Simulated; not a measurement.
# Is YNiAu in the AlB2 type a stable metal?

The plan: relax YNiAu in the AlB2 type, check its phonons, and, if the lattice is stable, compute its Eliashberg function and ρ(T).

Main program and level: unnamed code; DFT PBE, scalar-relativistic, plane waves, PAW; PAW set soft_1.

The structure was built from a prototype and need not be the compound's stable phase.

**1. The starting structure**

It takes space group P-6m2 (No. 187, hexagonal). The conventional cell has a = 4.062 Å, b = 4.062 Å, c = 4.265 Å, α = 90.00°, β = 90.00°, γ = 120.00°. Nearest to Y lie 6 Au at 3.17 Å and 6 Ni at 3.17 Å. Nearest to Au lie 3 Ni at 2.35 Å and 6 Y at 3.17 Å. Nearest to Ni lie 3 Au at 2.35 Å and 6 Y at 3.17 Å. Farther neighbours are not listed.

Structure file:

```cif
data_structure
_symmetry_space_group_name_H-M 'P 1'
_symmetry_Int_Tables_number 1
_cell_length_a 4.0624
_cell_length_b 4.0624
_cell_length_c 4.2655
_cell_angle_alpha 90.000
_cell_angle_beta 90.000
_cell_angle_gamma 120.000
_cell_volume 60.96
loop_
_atom_site_label
_atom_site_type_symbol
_atom_site_fract_x
_atom_site_fract_y
_atom_site_fract_z
_atom_site_occupancy
Y1 Y 0.00000 0.00000 0.00000 1
Au2 Au 0.33333 0.66667 0.50000 1
Ni3 Ni 0.66667 0.33333 0.50000 1
```

**2. Relaxing cell and atoms**

Lattice constant and positions set the bands and the force constants, so the cell is relaxed first.

The input, input.yaml:

```yaml
crystal:
  lattice:
    - [4.06238, 0.0, 0.0]
    - [-2.03119, 3.51812, 0.0]
    - [0.0, 0.0, 4.26549]
  atoms:
    - { symbol: "Y", position: [0.0, 0.0, 0.0] }
    - { symbol: Au, position: [0.33333333, 0.66666667, 0.5] }
    - { symbol: Ni, position: [0.66666667, 0.33333333, 0.5] }
kpoints:
  mp_grid: { grid: [9, 9, 8] }
hamiltonian:
  xc: pbe
  pseudopotentials: { kind: paw, paw: { folder: soft_1 } }
scf:
  occupations: { method: gaussian, width: 0.1 }
output:
  forces: true
  stress: true
  eigenvalues: true
relax:
  adjacent_minimum: "off"
  f_tol: 0.005
  max_steps: 80
  cell: { stress_tol: 0.05 }
```

On the command line:

```sh
$ dft run input.yaml --threads 4 --pin off --max-ram 12288MiB --backend cpu --events-out ev --progress --plain --runs-dir out
```

Numbers of over 12 decimals in the logs are rounded to 6 here.

The program printed:

```text
Engine: dft, aarch64-unknown-linux-gnu
Pseudopotentials: kind: paw
Pseudopotential: Y, paw, valence charge 11, recommended cutoff 420 eV (normal), soft_1/Y.paw
Pseudopotential: Au, paw, valence charge 19, recommended cutoff 420 eV (normal), soft_1/Au.paw
Pseudopotential: Ni, paw, valence charge 18, recommended cutoff 420 eV (normal), soft_1/Ni.paw
Functional definition: PBE
  parameter kappa = 0.804
  parameter beta = 0.066725
  exchange = pbe_x(kappa = kappa, mu = beta*pi^2/3)
  correlation = pbe_c(beta = beta)
Crystal: 3 atoms, lattice volume = 60.962 Å³
Basis set: ecut = 420 eV, 1203 PW (Γ), exchange–correlation on 60×60×60 points (8 copies of the dense FFT grid, shifted against one another)
Bands: 29, of which v1, the nominal top of the filled ones, is band 24 counted from 1 (23 counted from 0)
Symmetry: 12 space group operations
Space group: P-6m2 (ITA 187), of the structure as read, at distance tolerance 3.9e-5 Å
k-points: 60 of 648 (time reversal used)
Non-local potential: Y, projectors of the file, l = 0: 3, l = 1: 2, l = 2: 2, l = 3: 1
Non-local potential: Au, projectors of the file, l = 0: 3, l = 1: 2, l = 2: 2, l = 3: 1
Non-local potential: Ni, projectors of the file, l = 0: 3, l = 1: 2, l = 2: 3, l = 3: 1
PAW form: soft (Blöchl's): semilocal exchange-correlation on the pseudo side does not see the compensation charge
PAW one-centre angular grid: Y, 590 points (default); XC on 64 Gauss nodes
PAW one-centre angular grid: Au, 590 points (default); XC on 64 Gauss nodes
PAW one-centre angular grid: Ni, 590 points (default); XC on 64 Gauss nodes
Initial density: superposition of atomic densities (chi_scale 0.1, normalization cell, long waves kept (reshape's long-wave potential 0.00 eV rms))
Initial wavefunctions: pseudopotential atomic-orbital guess
Functional: x = pbe(κ = 0.804, μ = 0.219515), c = pbe(β = 0.066725)
SCF iter   1: F=—  HF=-22854.910916 eV  |F-HF|=—  |Δ(HF+E_count)|=         —  Δρ=3.51e-1  dr2=1.09e2  ethr=3.10e-3  ⟨swp⟩=5.5  Hψ=6278  notcnv=0
preconditioner: auto → Kerker (q_TF=auto, 2.622 Å⁻¹)  [metal: Δε(μ)=0.038 eV  Ē_g=9.652 eV  σ=0.100 eV  W_gap=0.21  n_scr=20 (ndim 8)  ℏωp=26.0 eV  f_vac=0.000  D(μ)=1.82/eV (n_scr^D=20)]
SCF iter   2: F=—  HF=-22845.359256 eV  |F-HF|=—  |Δ(HF+E_count)|=    9.55e0  Δρ=2.18e-1  dr2=3.28e1  ethr=3.10e-3  ⟨swp⟩=4.0  Hψ=4588  notcnv=0  defer=29
SCF iter   3: F=—  HF=-22841.944274 eV  |F-HF|=—  |Δ(HF+E_count)|=    3.41e0  Δρ=6.90e-2  dr2=6.31e0  ethr=3.10e-3  ⟨swp⟩=2.7  Hψ=3982  notcnv=0  defer=20
SCF iter   4: F=—  HF=-22841.243372 eV  |F-HF|=—  |Δ(HF+E_count)|=   7.01e-1  Δρ=4.95e-2  dr2=2.67e0  ethr=3.10e-3  ⟨swp⟩=2.0  Hψ=2607  notcnv=0  defer=36
SCF iter   5: F=—  HF=-22840.880832 eV  |F-HF|=—  |Δ(HF+E_count)|=   3.63e-1  Δρ=2.17e-2  dr2=4.76e-1  ethr=3.10e-3  ⟨swp⟩=2.2  Hψ=2533  notcnv=0  defer=35
SCF iter   6: F=—  HF=-22840.805907 eV  |F-HF|=—  |Δ(HF+E_count)|=   7.49e-2  Δρ=5.04e-3  dr2=3.65e-2  ethr=9.91e-4  ⟨swp⟩=2.1  Hψ=2323  notcnv=0  defer=36
SCF iter   7: F=—  HF=-22840.797956 eV  |F-HF|=—  |Δ(HF+E_count)|=   7.95e-3  Δρ=3.78e-3  dr2=1.13e-2  ethr=7.59e-5  ⟨swp⟩=1.8  Hψ=2342  notcnv=0  defer=36
SCF iter   8: F=—  HF=-22840.796224 eV  |F-HF|=—  |Δ(HF+E_count)|=   1.73e-3  Δρ=1.67e-3  dr2=1.72e-3  ethr=2.35e-5  ⟨swp⟩=1.8  Hψ=2180  notcnv=0  defer=35
SCF iter   9: F=—  HF=-22840.796125 eV  |F-HF|=—  |Δ(HF+E_count)|=   9.86e-5  Δρ=2.16e-4  dr2=4.76e-5  ethr=3.59e-6  ⟨swp⟩=1.5  Hψ=1763  notcnv=0  defer=35
SCF iter  10: F=—  HF=-22840.796116 eV  |F-HF|=—  |Δ(HF+E_count)|=   8.84e-6  Δρ=1.04e-4  dr2=8.22e-6  ethr=9.92e-8  ⟨swp⟩=2.1  Hψ=2284  notcnv=0  defer=35
SCF iter  11: F=—  HF=-22840.796116 eV  |F-HF|=—  |Δ(HF+E_count)|=   7.88e-7  Δρ=1.79e-5  dr2=3.67e-7  ethr=1.71e-8  ⟨swp⟩=1.2  Hψ=1816  notcnv=0  defer=35
SCF iter  12: F=-22840.796116 eV  HF=-22840.796116 eV  |F-HF|=3.75e-8  |Δ(HF+E_count)|=   6.01e-8  Δρ=7.58e-6  dr2=3.56e-8  ethr=2.08e-10  ⟨swp⟩=7.7  Hψ=7640  notcnv=0
SCF 1 converged in 12 iterations: F = -22840.796116 eV  dr2 = 3.56e-8
  greatest PAW one-centre occupation: 1.001 electrons in one spin orbital (limit 2), on the Ni atom at site 2 (counted from 0), in its partial waves of l = 1
relax step   1: F+E_penalty+E_count = -22840.79611559 eV  Δ(F+E_penalty+E_count) = +0.000e0 eV  max|allowed force component| = 3.739e-17 eV/Å  Δτ_max = 0.0000 Å  P = +5.189 GPa  Ω = 60.962 Å³  (12 SCF iters, dr2 threshold 1.00e-7 eV, accepted)
Crystal: 3 atoms, lattice volume = 61.575 Å³
Basis set: ecut = 420 eV, 1183 PW (Γ), exchange–correlation on 60×60×60 points (8 copies of the dense FFT grid, shifted against one another)
Initial density: handed on by an earlier stage of this run
Initial wavefunctions: those handed on with the density
iter 1 solved again at ethr=8.57e-5 eV; its pass at ethr=3.10e-3 eV (dr2=4.11e-2 eV) is discarded
SCF iter   1: F=—  HF=-22841.113604 eV  |F-HF|=—  |Δ(HF+E_count)|=         —  Δρ=7.19e-3  dr2=4.07e-2  ethr=8.57e-5  ⟨swp⟩=2.2  Hψ=10944  notcnv=0
preconditioner: auto → Kerker (q_TF=auto, 2.617 Å⁻¹)  [metal: Δε(μ)=0.021 eV  Ē_g=9.469 eV  σ=0.100 eV  W_gap=0.12  n_scr=20 (ndim 8)  ℏωp=25.9 eV  f_vac=0.000  D(μ)=2.41/eV (n_scr^D=20)]
SCF iter   2: F=—  HF=-22841.107503 eV  |F-HF|=—  |Δ(HF+E_count)|=   6.10e-3  Δρ=3.96e-3  dr2=1.41e-2  ethr=8.48e-5  ⟨swp⟩=1.2  Hψ=1759  notcnv=0
SCF iter   3: F=—  HF=-22841.104539 eV  |F-HF|=—  |Δ(HF+E_count)|=   2.96e-3  Δρ=8.12e-4  dr2=4.56e-4  ethr=2.93e-5  ⟨swp⟩=2.0  Hψ=2514  notcnv=0
SCF iter   4: F=—  HF=-22841.104460 eV  |F-HF|=—  |Δ(HF+E_count)|=   7.83e-5  Δρ=5.17e-4  dr2=2.05e-4  ethr=9.50e-7  ⟨swp⟩=2.0  Hψ=2982  notcnv=0
SCF iter   5: F=—  HF=-22841.104410 eV  |F-HF|=—  |Δ(HF+E_count)|=   5.00e-5  Δρ=1.58e-4  dr2=1.29e-5  ethr=4.28e-7  ⟨swp⟩=2.1  Hψ=2289  notcnv=0
SCF iter   6: F=—  HF=-22841.104409 eV  |F-HF|=—  |Δ(HF+E_count)|=   1.91e-6  Δρ=7.86e-5  dr2=3.50e-6  ethr=2.68e-8  ⟨swp⟩=2.0  Hψ=2981  notcnv=0
SCF iter   7: F=-22841.104408 eV  HF=-22841.104408 eV  |F-HF|=3.61e-8  |Δ(HF+E_count)|=   5.16e-7  Δρ=1.28e-5  dr2=1.61e-7  ethr=6.25e-10  ⟨swp⟩=5.6  Hψ=9192  notcnv=0
SCF 2 converged in 7 iterations: F = -22841.104408 eV  dr2 = 1.61e-7
relax step   2: F+E_penalty+E_count = -22841.10440803 eV  Δ(F+E_penalty+E_count) = -3.083e-1 eV  max|allowed force component| = 5.821e-17 eV/Å  Δτ_max = 0.0000 Å  P = +1.301 GPa  Ω = 61.575 Å³  energy of the carried Pulay correction = -2.478e-4 eV  (7 SCF iters, dr2 threshold 3.00e-7 eV, accepted)
Crystal: 3 atoms, lattice volume = 60.397 Å³
[...]
SCF iter   4: F=—  HF=-22841.241687 eV  |F-HF|=—  |Δ(HF+E_count)|=   8.07e-6  Δρ=3.51e-4  dr2=9.91e-5  ethr=9.28e-7  ⟨swp⟩=2.0  Hψ=3063  notcnv=0
SCF iter   5: F=—  HF=-22841.241642 eV  |F-HF|=—  |Δ(HF+E_count)|=   4.55e-5  Δρ=1.10e-4  dr2=1.22e-5  ethr=2.06e-7  ⟨swp⟩=2.2  Hψ=2598  notcnv=0
SCF iter   6: F=—  HF=-22841.241640 eV  |F-HF|=—  |Δ(HF+E_count)|=   2.16e-6  Δρ=4.34e-5  dr2=1.37e-6  ethr=2.54e-8  ⟨swp⟩=2.0  Hψ=2850  notcnv=0
SCF iter   7: F=-22841.241640 eV  HF=-22841.241640 eV  |F-HF|=3.57e-8  |Δ(HF+E_count)|=   5.79e-8  Δρ=8.84e-6  dr2=4.53e-8  ethr=6.25e-10  ⟨swp⟩=7.5  Hψ=9063  notcnv=0
SCF 3 converged in 7 iterations: F = -22841.241640 eV  dr2 = 4.53e-8
relax step   3: F+E_penalty+E_count = -22841.24163954 eV  Δ(F+E_penalty+E_count) = -1.372e-1 eV  max|allowed force component| = 2.621e-17 eV/Å  Δτ_max = 0.0000 Å  P = +1.344 GPa  Ω = 60.397 Å³  energy of the carried Pulay correction = -1.582e-5 eV  (7 SCF iters, dr2 threshold 3.00e-7 eV, accepted)
[...]
relax step   4: F+E_penalty+E_count = -22841.31612628 eV  Δ(F+E_penalty+E_count) = -7.449e-2 eV  max|allowed force component| = 2.467e-17 eV/Å  Δτ_max = 0.0000 Å  P = +0.390 GPa  Ω = 59.718 Å³  energy of the carried Pulay correction = +8.434e-5 eV  (8 SCF iters, dr2 threshold 3.00e-7 eV, accepted)
[...]
relax step   5: F+E_penalty+E_count = -22841.31710843 eV  Δ(F+E_penalty+E_count) = -9.822e-4 eV  max|allowed force component| = 2.390e-17 eV/Å  Δτ_max = 0.0000 Å  P = -0.033 GPa  Ω = 59.833 Å³  energy of the carried Pulay correction = +4.503e-5 eV  (6 SCF iters, dr2 threshold 3.00e-7 eV, accepted)
[...]
relax step   6: F+E_penalty+E_count = -22841.31786263 eV  Δ(F+E_penalty+E_count) = -7.542e-4 eV  max|allowed force component| = 2.621e-17 eV/Å  Δτ_max = 0.0000 Å  P = +0.007 GPa  Ω = 59.833 Å³  stress off target by 5.01e-2 GPa  SCF on the basis re-selected at this cell (its energy is not comparable with the rows above)  (8 SCF iters)
[...]
relax step   7: F+E_penalty+E_count = -22841.31787791 eV  Δ(F+E_penalty+E_count) = -1.528e-5 eV  max|allowed force component| = 4.934e-17 eV/Å  Δτ_max = 0.0000 Å  P = +0.015 GPa  Ω = 59.811 Å³  energy of the carried Pulay correction = +4.124e-6 eV  (6 SCF iters, dr2 threshold 6.27e-9 eV, accepted)
iter 1 solved again at ethr=8.16e-8 eV; its pass at ethr=3.10e-3 eV (dr2=3.92e-5 eV) is discarded
SCF iter   1: F=—  HF=-22841.317875 eV  |F-HF|=—  |Δ(HF+E_count)|=         —  Δρ=1.90e-6  dr2=1.06e-9  ethr=8.16e-8  ⟨swp⟩=3.0  Hψ=11134  notcnv=0
eigensolver tolerance schedule: the retry pair's looser diagonalisation over-reported the residual by 36823.65 of it (diagonalisation noise at 31.93 of the residual, at the tolerance the schedule requests for it); recorded, not acted on — ethr = c·dr2/N_el stays at c = 1.0e-1
preconditioner: auto → Kerker (q_TF=auto, 2.630 Å⁻¹)  [metal: Δε(μ)=0.024 eV  Ē_g=9.448 eV  σ=0.100 eV  W_gap=0.13  n_scr=20 (ndim 8)  ℏωp=26.3 eV  f_vac=0.000  D(μ)=2.47/eV (n_scr^D=20)]
SCF iter   2: F=—  HF=-22841.317874 eV  |F-HF|=—  |Δ(HF+E_count)|=   4.53e-7  Δρ=1.18e-6  dr2=4.29e-10  ethr=2.22e-12  ⟨swp⟩=3.0  Hψ=4353  notcnv=0
SCF iter   3: F=—  HF=-22841.317874 eV  |F-HF|=—  |Δ(HF+E_count)|=  4.37e-11  Δρ=6.42e-7  dr2=1.39e-10  ethr=1.00e-12  ⟨swp⟩=1.0  Hψ=1740  notcnv=0
iter 4 did not close the SCF: its close was put off for the readings that it lacked (scf_convergence_deferred on its scf_iter line)
SCF iter   4: F=-22841.317874 eV  HF=-22841.317874 eV  |F-HF|=2.18e-11  |Δ(HF+E_count)|=  4.37e-11  Δρ=2.17e-7  dr2=2.13e-11  ethr=1.00e-12  ⟨swp⟩=1.2  Hψ=1751  notcnv=0
iter 5 did not close the SCF: its close was put off for the readings that it lacked (scf_convergence_deferred on its scf_iter line)
SCF iter   5: F=-22841.317874 eV  HF=-22841.317874 eV  |F-HF|=0.00e0  |Δ(HF+E_count)|=  7.28e-12  Δρ=1.33e-7  dr2=8.37e-12  ethr=1.00e-12  ⟨swp⟩=1.0  Hψ=1740  notcnv=0
iter 6 did not close the SCF: its close was put off for the readings that it lacked (scf_convergence_deferred on its scf_iter line)
SCF iter   6: F=-22841.317874 eV  HF=-22841.317874 eV  |F-HF|=7.28e-12  |Δ(HF+E_count)|=    0.00e0  Δρ=3.86e-8  dr2=6.67e-13  ethr=1.00e-12  ⟨swp⟩=1.0  Hψ=1740  notcnv=0
iter 7 did not close the SCF: its close was put off for the readings that it lacked (scf_convergence_deferred on its scf_iter line)
SCF iter   7: F=-22841.317874 eV  HF=-22841.317874 eV  |F-HF|=7.28e-12  |Δ(HF+E_count)|=  3.64e-12  Δρ=1.53e-8  dr2=9.45e-14  ethr=1.00e-12  ⟨swp⟩=1.0  Hψ=1740  notcnv=0
SCF iter   8: F=-22841.317874 eV  HF=-22841.317874 eV  |F-HF|=3.64e-12  |Δ(HF+E_count)|=    0.00e0  Δρ=4.83e-9  dr2=8.34e-15  ethr=1.00e-12  ⟨swp⟩=3.0  Hψ=5534  notcnv=0
SCF 8 converged in 8 iterations: F = -22841.317874 eV  dr2 = 8.34e-15
relax step   8: F+E_penalty+E_count = -22841.31787409 eV  Δ(F+E_penalty+E_count) = +3.816e-6 eV  max|allowed force component| = 4.780e-17 eV/Å  Δτ_max = 0.0000 Å  P = +0.015 GPa  Ω = 59.811 Å³  stress off target by 1.65e-2 GPa  SCF on the basis re-selected at this cell (its energy is not comparable with the rows above)  (8 SCF iters)
basis re-selected at this cell: Δ(F+E_penalty+E_count) = +3.816e-6 eV, ΔP = +0.000 GPa vs the last step (what re-selecting the basis moved, of the pressure what is left beyond the Pulay correction that the steps carried, after the strain that the cell walked since its last selection, with what the two solves' SCF thresholds leave and, on support functions, any second-order correction that the steps lacked; it is no m [...]
SCF converged after 8 iterations
Free energy (F): -22841.317874 eV
Harris-Foulkes:  -22841.317874 eV  (|F-HF|=3.64e-12)
Internal energy: -22841.305519 eV  (E = F + TS)
E sigma→0 (E₀):  -22841.311697 eV
Entropy (-TS):   -0.012355 eV (-4.118 meV/atom)
Fermi energy:    14.366405 eV
--- Per-component energies (eV) ---
  E_band       = -748.512616
  E_kinetic    = 1234.137553
  E_local      = -6634.227361  (includes V_loc(G=0)·N_el)
  E_nonlocal   = 6.361306
  E_hartree    = 3149.361901
  E_xc         = -507.570944
  E_vxc        = -613.511163  (∫ρ·V_xc dr)
  E_paw        = -14206.926502  (= ΣΔE_a)
  E_vpaw       = -1039.999383  (= ΣTr[D̂ρ^β])
  E_aug_tail   = 0.002636  (compensation charges beyond the density's cutoff)
  E_ewald      = -5882.444108
  E_smearing   = -0.012355  (= −TS)
  E_closure    = -0.000000  (closes the sum)
  Σ components = -22841.317874   (vs F -22841.317874, Δ=0.00e0)
--- Forces (eV/Å), atoms counted from 1 ---
  atom   1  Y     -0.00000000    -0.00000000     0.00000000
  atom   2  Au     0.00000000     0.00000000     0.00000000
  atom   3  Ni     0.00000000     0.00000000     0.00000000
  max |Σ_I F_I| component: 8.79e-17 eV/Å
--- Stress (GPa, compression-positive) ---
        0.014777       0.000000       0.000000
        0.000000       0.014777       0.000000
        0.000000       0.000000       0.016549
  P = ⅓ Tr σ = 0.0154 GPa (0.154 kbar)
--- Band table (eV; the first three rows and the last of 60) ---
  k-point 0: bands = [... 20 lower, 12.7922, 13.2598, 13.2598, 14.9329, 14.9329, 15.5164, 18.2487, 18.2487, ... 1 higher]
  k-point 1: bands = [... 20 lower, 12.8647, 13.2500, 13.2500, 15.2274, 15.2274, 15.5811, 18.0285, 18.0285, ... 1 higher]
  k-point 2: bands = [... 20 lower, 12.9996, 13.2206, 13.2206, 15.0024, 15.9771, 15.9771, 17.6392, 17.6392, ... 1 higher]
  k-point 59: bands = [... 20 lower, 13.1163, 13.3873, 13.7188, 13.9293, 14.6151, 14.7329, 15.0150, 18.5294, ... 1 higher]
--- Relaxed structure (6 steps of the walk, 6 accepted, 2 SCFs on fresh bases) ---
  F+E_penalty+E_count = -22841.31787409 eV   max|allowed force component| = 4.780e-17 eV/Å   (the final SCF, on the basis selected at the relaxed cell)
  cell:  # Å, volume = 59.8108 Å³
    - [4.364243, 0, 0.0]
    - [-2.182122, 3.779546, 0.0]
    - [0.0, 0.0, 3.626029]
  atoms:
    - { symbol: Y, position: [0, 0, 0.0] }
    - { symbol: Au, position: [0.333333, 0.666667, 0.500000] }
    - { symbol: Ni, position: [0.666667, 0.333333, 0.500000] }
```

Wall time 22 s (4 threads of Arm Neoverse V2, shared host); peak memory 0.49 GiB; 85 s of CPU time.

This run has no spin polarisation, although Ni can carry a moment.

The steps of the relaxation:

```
step  energy less that of the first step (eV)  largest force component (eV/Å)  pressure (GPa)  volume (Å³)
   1                                   0.0000                          0.0000            5.19        60.96
   2                                  -0.3083                          0.0000            1.30        61.58
   3                                  -0.4455                          0.0000            1.34        60.40
   4                                  -0.5200                          0.0000            0.39        59.72
   5                                  -0.5210                          0.0000           -0.03        59.83
  6*                                  -0.5217                          0.0000            0.01        59.83
   7                                  -0.5218                          0.0000            0.02        59.81
  8*                                  -0.5218                          0.0000            0.02        59.81
```

Relaxation steps marked * repeat the geometry before them on a plane-wave basis chosen anew for their cell, so energy and pressure can jump there.

Forces are held to the 12 operations that the run works with; a distortion that breaks them can't arise in this run.

```
     cell as run  before  after   change
           a (Å)   4.062  4.364   +7.4 %
           b (Å)   4.062  4.364   +7.4 %
           c (Å)   4.265  3.626  -15.0 %
volume (Å³/atom)   20.32  19.94   -1.9 %
```

The relaxed structure:

```
Y Au Ni
1.0
     4.36424    0.00000    0.00000
    -2.18212    3.77955    0.00000
     0.00000    0.00000    3.62603
Y Au Ni
1 1 1
Cartesian
  0.0000 0.0000 0.0000
  0.0000 2.5197 1.8130
  2.1821 1.2598 1.8130
```

This step gave:

```yaml
pressure: 0.01537 GPa
volume_per_atom: 19.94 Å³/atom
metallic_on_mesh: yes
gap_on_the_k_mesh: 0 eV
```

The largest force is now zero by symmetry and the largest stress component 0.017 GPa.

**3. Tight relaxation**

No force is left; the cell is relaxed once more with another smearing and tight thresholds.

input.yaml, the sections that differ from step 2:

```yaml
crystal:
  lattice:
    - [4.3642433968, 0.0, 0.0]
    - [-2.1821216984, 3.7795456499, 0.0]
    - [0.0, 0.0, 3.626028992]
  atoms:
    - { symbol: "Y", position: [0.0, 0.0, 0.0] }
    - { symbol: Au, position: [0.3333333333, 0.6666666667, 0.5] }
    - { symbol: Ni, position: [0.6666666667, 0.3333333333, 0.5] }
scf:
  occupations: { method: methfessel_paxton, width: 0.2 }
relax:
  adjacent_minimum: "off"
  f_tol: 0.001
  max_steps: 60
  cell: { stress_tol: 0.01 }
# kpoints, hamiltonian, output: as in step 2
```

The program printed:

```text
[the first part of the log is left out]
  E_vxc        = -613.506023  (∫ρ·V_xc dr)
  E_paw        = -14206.941064  (= ΣΔE_a)
  E_vpaw       = -1040.027313  (= ΣTr[D̂ρ^β])
  E_aug_tail   = 0.002638  (compensation charges beyond the density's cutoff)
  E_ewald      = -5881.506340
  E_smearing   = 0.001904  (= −TS)
  E_closure    = -0.000000  (closes the sum)
  Σ components = -22841.312039   (vs F -22841.312039, Δ=0.00e0)
[...]
--- Stress (GPa, compression-positive) ---
       -0.002920       0.000000       0.000000
        0.000000      -0.002920       0.000000
        0.000000       0.000000       0.000047
  P = ⅓ Tr σ = -0.0019 GPa (-0.019 kbar)
--- Band table (eV; the first three rows and the last of 60) ---
[...]
--- Relaxed structure (3 steps of the walk, 3 accepted, 1 SCFs on fresh bases) ---
[...]
cell:  # Å, volume = 59.8300 Å³
    - [4.364071, 0.0, 0.0]
    - [-2.182036, 3.779397, 0.0]
    - [0.0, 0.0, 3.627479]
  atoms:
    - { symbol: Y, position: [0, 0, 0.0] }
    - { symbol: Au, position: [0.333333, 0.666667, 0.5] }
    - { symbol: Ni, position: [0.666667, 0.333333, 0.5] }
```

Run time: 11 s. Hardware: 4 threads; peak memory 0.49 GiB.

Little changed from the start: no atom moved by 0.005 Å and no cell edge by 0.1 %.

Numbers from this step:

* pressure: -0.001931 GPa

The largest force is now zero by symmetry and the largest stress component 0.0029 GPa, small enough for phonons.

(Continued in part 2 of 3.)

[Logs are printed without paths, hosts, clocks, repeated set-up lines and the standing remarks that a program may print on its own settings, such as how far it seeks lower states.]

[Hosts, paths, dates, database ids (printed as entryN), source tags and the programs' standing remarks are cut or masked in the printed files.]
